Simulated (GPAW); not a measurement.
# Collinear magnetic orders of MnGa5P6 (GaP24x311 Mn2 nn) with GPAW, part 2 of 2

Does MnGa5P6 (GaP24x311 Mn2 nn) prefer parallel or opposed moments, or none?

GPAW 26.7.0; PBE; plane waves with GPAW's PAW setups, scalar-relativistic.

So far. Step 2 (Order 1, typed as ferro ++): After 32 cycles the largest moment stands at 3.47 μB.

### 3. Order 2, typed as antiferro +-

Reversing part of the moments tests the sign of the couplings between them.

File order2.py:

```python
import json
import numpy as np
from ase import Atoms
from ase.parallel import paropen, parprint
from gpaw import GPAW

atoms = Atoms(['Mn', 'P', 'Ga', 'P', 'Ga', 'P', 'Ga', 'P', 'Ga', 'P', 'Ga', 'P', 'Ga', 'P', 'Ga', 'P', 'Ga', 'P', 'Ga', 'P', 'Mn', 'P', 'Ga', 'P'],
    cell=[[16.353, 0.0, 0.0],
         [0.0, 5.451, 0.0],
         [0.0, 0.0, 5.451]],
    scaled_positions=[[0.0, 0.0, 0.0],
         [0.083333, 0.25, 0.25],
         [0.0, 0.5, 0.5],
         [0.083333, 0.75, 0.75],
         [0.166667, 0.0, 0.5],
         [0.25, 0.25, 0.75],
         [0.166667, 0.5, 0.0],
         [0.25, 0.75, 0.25],
         [0.333333, 0.0, 0.0],
         [0.416667, 0.25, 0.25],
         [0.333333, 0.5, 0.5],
         [0.416667, 0.75, 0.75],
         [0.5, 0.0, 0.5],
         [0.583333, 0.25, 0.75],
         [0.5, 0.5, 0.0],
         [0.583333, 0.75, 0.25],
         [0.666667, 0.0, 0.0],
         [0.75, 0.25, 0.25],
         [0.666667, 0.5, 0.5],
         [0.75, 0.75, 0.75],
         [0.833333, 0.0, 0.5],
         [0.916667, 0.25, 0.75],
         [0.833333, 0.5, 0.0],
         [0.916667, 0.75, 0.25]],
    pbc=True,
    magmoms=[4.5, 0.0, 0.0, 0.0, 0.0, 0.0, 0.0, 0.0, 0.0, 0.0, 0.0, 0.0, 0.0, 0.0, 0.0, 0.0, 0.0, 0.0, 0.0, 0.0, -4.5, 0.0, 0.0, 0.0])
atoms.calc = GPAW(mode={'name': 'pw', 'ecut': 450},
    xc='PBE',
    kpts={'size': (2, 5, 5), 'gamma': True},
    occupations={'name': 'fermi-dirac', 'width': 0.05},
    convergence={'density': 1e-05, 'energy': 1e-05},
    maxiter=200,
    mixer={'name': 'pulay', 'beta': 0.05, 'nmaxold': 6, 'weight': 50},
    symmetry={'tolerance': 1e-4},
    txt='order2.txt')
e = atoms.get_potential_energy(force_consistent=True)
res = {'free_energy': e, 'energy_sigma0': atoms.get_potential_energy(), 'fermi_energy': atoms.calc.get_fermi_level()}
res['moments'] = atoms.get_magnetic_moments().tolist()
res['total'] = atoms.get_magnetic_moment()
parprint('site moments (muB):', np.round(res['moments'], 3))
parprint(f"total moment: {res['total']:.3f} muB")
parprint(f'free energy: {e:.6f} eV')
atoms.calc.write('order2.gpw')
with paropen('results.json', 'w') as f:
    json.dump(res, f)
```

Started as:

```sh
> OMP_NUM_THREADS=1 mpirun -n 4 gpaw python order2.py > order2.log
```

Numbers of over 12 decimals in the logs are rounded to 6 here.

The program printed:

```text
site moments (muB): [ 3.27e+00 -3.90e-02  1.20e-02 -3.90e-02  1.40e-02  0.00e+00  1.60e-02
  0.00e+00  3.00e-03 -0.00e+00 -0.00e+00 -0.00e+00 -3.00e-03 -0.00e+00
  0.00e+00 -0.00e+00 -1.40e-02  3.90e-02 -1.60e-02  3.90e-02 -3.27e+00
 -0.00e+00 -1.20e-02 -0.00e+00]
total moment: -0.000 muB
free energy: -119.553699 eV

--- order2.txt ---
Input parameters:
  mode=PW(ecut=450),
  convergence={'density': 1e-05, 'energy': 1e-05},
  kpts=MonkhorstPack(size=(2, 5, 5), gamma=True),
  maxiter=200,
  mixer=Pulay(name='pulay', nmaxold=6, beta=0.05, weight=50, sigma=0.015, g_ss=None),
  occupations=Occupations(name='fermi-dirac', width=0.05),
  symmetry=Symmetry(tolerance=0.0001),
  xc=XC(name='PBE')

Diagonalizing LCAO Hamiltonian
Converting LCAO to pw mode
    .---------------------------------------.
   /|                                       |
  / |  P            P            P          |
 *  |                                       |
 |  |       P            P            P     |
 |Ga|           Ga           Ga             |
 |  |        P             P            P   |
 |  .P--Ga--------P--Ga---------P-Mn--------.
 | /                                       /
 |/      Ga            Ga           Ga    /
 Mn-----------Ga------------Ga-----------*

Atoms  # Å, Bohr magnetons
|    | symbol |         x |        y |        z |    initial magnetic moments |
|----|--------|-----------|----------|----------|-----------------------------|
|  0 |     Mn |  0.000000 | 0.000000 | 0.000000 | ( 0.0000,  0.0000,  4.5000) |
|  1 |      P |  1.362745 | 1.362750 | 1.362750 | ( 0.0000,  0.0000,  0.0000) |
|  2 |     Ga |  0.000000 | 2.725500 | 2.725500 | ( 0.0000,  0.0000,  0.0000) |
|  3 |      P |  1.362745 | 4.088250 | 4.088250 | ( 0.0000,  0.0000,  0.0000) |
|  4 |     Ga |  2.725505 | 0.000000 | 2.725500 | ( 0.0000,  0.0000,  0.0000) |
|  5 |      P |  4.088250 | 1.362750 | 4.088250 | ( 0.0000,  0.0000,  0.0000) |
|  6 |     Ga |  2.725505 | 2.725500 | 0.000000 | ( 0.0000,  0.0000,  0.0000) |
|  7 |      P |  4.088250 | 4.088250 | 1.362750 | ( 0.0000,  0.0000,  0.0000) |
|  8 |     Ga |  5.450995 | 0.000000 | 0.000000 | ( 0.0000,  0.0000,  0.0000) |
|  9 |      P |  6.813755 | 1.362750 | 1.362750 | ( 0.0000,  0.0000,  0.0000) |
| 10 |     Ga |  5.450995 | 2.725500 | 2.725500 | ( 0.0000,  0.0000,  0.0000) |
| 11 |      P |  6.813755 | 4.088250 | 4.088250 | ( 0.0000,  0.0000,  0.0000) |
| 12 |     Ga |  8.176500 | 0.000000 | 2.725500 | ( 0.0000,  0.0000,  0.0000) |
| 13 |      P |  9.539245 | 1.362750 | 4.088250 | ( 0.0000,  0.0000,  0.0000) |
| 14 |     Ga |  8.176500 | 2.725500 | 0.000000 | ( 0.0000,  0.0000,  0.0000) |
| 15 |      P |  9.539245 | 4.088250 | 1.362750 | ( 0.0000,  0.0000,  0.0000) |
| 16 |     Ga | 10.902005 | 0.000000 | 0.000000 | ( 0.0000,  0.0000,  0.0000) |
| 17 |      P | 12.264750 | 1.362750 | 1.362750 | ( 0.0000,  0.0000,  0.0000) |
| 18 |     Ga | 10.902005 | 2.725500 | 2.725500 | ( 0.0000,  0.0000,  0.0000) |
| 19 |      P | 12.264750 | 4.088250 | 4.088250 | ( 0.0000,  0.0000,  0.0000) |
| 20 |     Mn | 13.627495 | 0.000000 | 2.725500 | ( 0.0000,  0.0000, -4.5000) |
| 21 |      P | 14.990255 | 1.362750 | 4.088250 | ( 0.0000,  0.0000,  0.0000) |
| 22 |     Ga | 13.627495 | 2.725500 | 0.000000 | ( 0.0000,  0.0000,  0.0000) |
| 23 |      P | 14.990255 | 4.088250 | 1.362750 | ( 0.0000,  0.0000,  0.0000) |

Unit cell  # Å
| periodic |         x |        y |        z |   lengths |    angles |
|----------|-----------|----------|----------|-----------|-----------|
|      yes | 16.353000 | 0.000000 | 0.000000 | 16.353000 | 90.000000 |
|      yes |  0.000000 | 5.451000 | 0.000000 |  5.451000 | 90.000000 |
|      yes |  0.000000 | 0.000000 | 5.451000 |  5.451000 | 90.000000 |

Number of symmetries: 2

BZ-sampling:
  Number of BZ points: 50
  Number of IBZ points: 26

  Monkhorst-Pack size: [2, 5, 5]
  Monkhorst-Pack shift: [0.25, 0.0, 0.0]

Plane wave coefficients: 10581
Cutoff: 450.000000 eV

Spin-components: 2 (collinear spins)
Bands:           76
Projectors:      122
Spin-degeneracy: 1
Datatype:        complex128

Parallelization:
  kpt:    4
  domain: 1
  band:   1

Density:
  Valence electrons: 120.0
  Components: 2
  Grid points: [81 27 27]
  Charge: 0.0  # |e|

Potential:
  Grid points: [81 27 27]

[... setups left out ...]
Reference energy: -703509.855339  # eV

eigensolver:
  PPCG
  Converge bands: occupied
  niter=2

density mixing:
  Pulay-Mixer
  Linear mixing parameters: 0.05
  Old densities: 6
  Fourier metric: weight=50, sigma=0.015

occupation numbers:
  Fermi-Dirac:
    width: 0.0500  # eV

poisson solver:
  ecut: 3600.000000  # eV

xc functional:
  name: PBE with 2 nearest neighbor stencil

convergence criteria:
- Maximum integral of absolute [dens]ity change: 1e-05 electrons / valence electron
- Maximum [total energy] change in last 3 cyles: 1e-05 eV / valence electron
- Maximum integral of absolute [eigenst]ate change: 4e-08 eV^2 / valence electron
maximum number of iterations: 200

SCF iterations
|iter     |      energy | eigst |  dens |  magmom |
|---------|-------------|-------|-------|---------|
|iter:   1|       0s | -120.954818 | +0.17 |       |  -0.0000|
|iter:   2|      27s | -120.763312 | -1.08 | -0.88 |  +0.0000|
|iter:   3|      55s | -119.893619 | -1.54 | -0.92 |  -0.0000|
|iter:   4|      82s | -119.457670 | -1.11 | -1.02 |  -0.0000|
|iter:   5|     108s | -119.416484 | -2.41 | -1.34 |  -0.0000|
|iter:   6|     133s | -119.717563 | -1.98 | -1.38 |  -0.0000|
|iter:   7|     159s | -119.557287 | -2.63 | -1.59 |  -0.0000|
|iter:   8|     185s | -119.525217 | -2.07 | -1.72 |  -0.0000|
|iter:   9|     211s | -119.507637 | -3.09 | -2.13 |  -0.0000|
|iter:  10|     237s | -119.511465 | -3.57 | -2.16 |  -0.0000|
[... 16 iterations left out ...]
|iter:  27|     678s | -119.518717c| -7.01 | -3.97 |  -0.0001|
|iter:  28|     704s | -119.518720c| -7.08 | -4.13 |  -0.0001|
|iter:  29|     717s | -119.518721c| -7.49c| -4.26 |  -0.0001|
|iter:  30|     729s | -119.518723c| -7.51c| -4.33 |  -0.0001|
|iter:  31|     742s | -119.518724c| -7.47c| -4.50 |  -0.0001|
|iter:  32|     755s | -119.518723c| -7.87c| -4.62 |  -0.0001|
|iter:  33|     767s | -119.518723c| -8.14c| -4.80 |  -0.0001|
|iter:  34|     780s | -119.518723c| -8.61c| -4.85 |  -0.0001|
|iter:  35|     792s | -119.518723c| -8.47c| -4.93 |  -0.0001|
|iter:  36|     805s | -119.518723c| -8.86c| -5.01c|  -0.0001|

Converged in 36 steps
Energy contributions relative to reference atoms: (reference = -703509.855339)

Energy contributions:
  Kinetic:         264.397836
  Coulomb:        -233.956566
  Zero:              0.447344
  External:          0.000000
  Xc:             -150.372360
  Entropy:          -0.069952
  Spinorbit:         0.000000
  ----------------------------
  Free energy:    -119.553699
  Extrapolated:   -119.518723

dipole moment: (-78.677805, -80.099449, -81.728199)  # |e|*Ang

Total magnetic moment: (0.000000, 0.000000, -0.000061)

Local magnetic moments
|        x |        y |         z |
|----------|----------|-----------|
| 0.000000 | 0.000000 |  3.270062 |  # Mn   0
| 0.000000 | 0.000000 | -0.038803 |  # P    1
| 0.000000 | 0.000000 |  0.012295 |  # Ga   2
| 0.000000 | 0.000000 | -0.038803 |  # P    3
| 0.000000 | 0.000000 |  0.014355 |  # Ga   4
| 0.000000 | 0.000000 |  0.000279 |  # P    5
| 0.000000 | 0.000000 |  0.015782 |  # Ga   6
| 0.000000 | 0.000000 |  0.000279 |  # P    7
| 0.000000 | 0.000000 |  0.002955 |  # Ga   8
| 0.000000 | 0.000000 | -0.000000 |  # P    9
| 0.000000 | 0.000000 | -0.000416 |  # Ga  10
| 0.000000 | 0.000000 | -0.000000 |  # P   11
[...]
| 0.000000 | 0.000000 | -0.014355 |  # Ga  16
| 0.000000 | 0.000000 |  0.038801 |  # P   17
| 0.000000 | 0.000000 | -0.015782 |  # Ga  18
| 0.000000 | 0.000000 |  0.038801 |  # P   19
| 0.000000 | 0.000000 | -3.270102 |  # Mn  20
| 0.000000 | 0.000000 | -0.000002 |  # P   21
| 0.000000 | 0.000000 | -0.012295 |  # Ga  22
| 0.000000 | 0.000000 | -0.000002 |  # P   23

Fermi level: 4.946
Eigenvalues  # (at kpt = [0.000, 0.000, 0.000])
| band index |      eig [eV] | occ [0-1] |      eig [eV] | occ [0-1] |
|------------|---------------|-----------|---------------|-----------|
|          0 |       -75.859 |     1.000 |       -75.859 |     1.000 |
|        ... |               |           |               |           |
|         51 |         3.140 |     1.000 |         3.140 |     1.000 |
|         52 |         3.214 |     1.000 |         3.214 |     1.000 |
|         53 |         3.651 |     1.000 |         3.651 |     1.000 |
|         54 |         3.765 |     1.000 |         3.765 |     1.000 |
|         55 |         3.862 |     1.000 |         3.862 |     1.000 |
|         56 |         4.320 |     1.000 |         4.320 |     1.000 |
|         57 |         4.380 |     1.000 |         4.380 |     1.000 |
|         58 |         4.916 |     0.643 |         4.916 |     0.644 |
|         59 |         5.166 |     0.012 |         5.165 |     0.012 |
|         60 |         5.306 |     0.001 |         5.306 |     0.001 |
|         61 |         5.544 |     0.000 |         5.544 |     0.000 |
|         62 |         5.930 |     0.000 |         5.930 |     0.000 |
|         63 |         6.406 |     0.000 |         6.406 |     0.000 |
|         64 |         6.545 |     0.000 |         6.545 |     0.000 |
|         65 |         6.637 |     0.000 |         6.637 |     0.000 |
|         66 |         6.714 |     0.000 |         6.714 |     0.000 |
|        ... |               |           |               |           |
|         75 |         8.067 |     0.000 |         8.067 |     0.000 |

No gap
No difference between direct/indirect transitions
```

It took 14 min on 4 MPI ranks of Arm Neoverse V1, shared host; peak memory 2.1 GiB.

Spin moment in the augmentation sphere by atom:

```
atom  spin moment in the augmentation sphere (μB)
 Mn1                                         3.27
  P2                                        -0.04
 Ga3                                         0.01
  P4                                        -0.04
 Ga5                                         0.01
  P6                                         0.00
 Ga7                                         0.02
  P8                                         0.00
 Ga9                                         0.00
 P10                                         0.00
Ga11                                         0.00
 P12                                         0.00
Ga13                                         0.00
 P14                                         0.00
Ga15                                         0.00
 P16                                         0.00
Ga17                                        -0.01
 P18                                         0.04
Ga19                                        -0.02
 P20                                         0.04
Mn21                                        -3.27
 P22                                         0.00
Ga23                                        -0.01
 P24                                         0.00
```

This step gave:

- magnetization: 0 μB
- final state: antiferromagnetic

It lies 111 meV a seeded atom over the first start, and its largest moment is 3.27 μB against 3.47 μB.

### 4. Energies of the orders

These are free energies at a smearing of 0.05 eV, so its entropy term is in the differences. They are divided by the number of seeded atoms, so that cells of unlike size compare.

Orders:

```
       start        final state  typed order kept  energy over the lowest (meV a seeded atom)  largest site moment (μB)  net moment (μB a primitive cell)  mesh matched  CPU time (s)
    ferro ++      ferromagnetic               yes                                           0                     3.474                              7.97           yes          3141
antiferro +-  antiferromagnetic               yes                                       110.6                      3.27                           6.11e-5           yes          3374
```

### 5. Summary of results

| Quantity | Value |
| --- | --- |
| lowest state found | ferromagnetic (typed ferro ++) |
| largest site moment | 3.47 μB |
| next state | antiferromagnetic, 111 meV a seeded atom higher |

What this shows: The lowest state found is ferromagnetic, reached from the start ferro ++, with moments up to 3.47 μB. The next state costs 111 meV a seeded atom. Only 2 starts are shown; other collinear patterns, canted and longer-period orders are not.

[Logs and program files are shortened in this print: banners, set-up blocks, solver, clock and traceback lines can be left out without a mark of their own.]

[Logs are printed without paths, hosts, clocks, repeated set-up lines and the standing remarks that a program may print on its own settings, such as how far it seeks lower states.]

[Hosts, paths, dates, database ids (printed as entryN), source tags and the programs' standing remarks are cut or masked in the printed files.]

[Where a cell is said to come from a database of computed structures, the database is the Materials Project.]
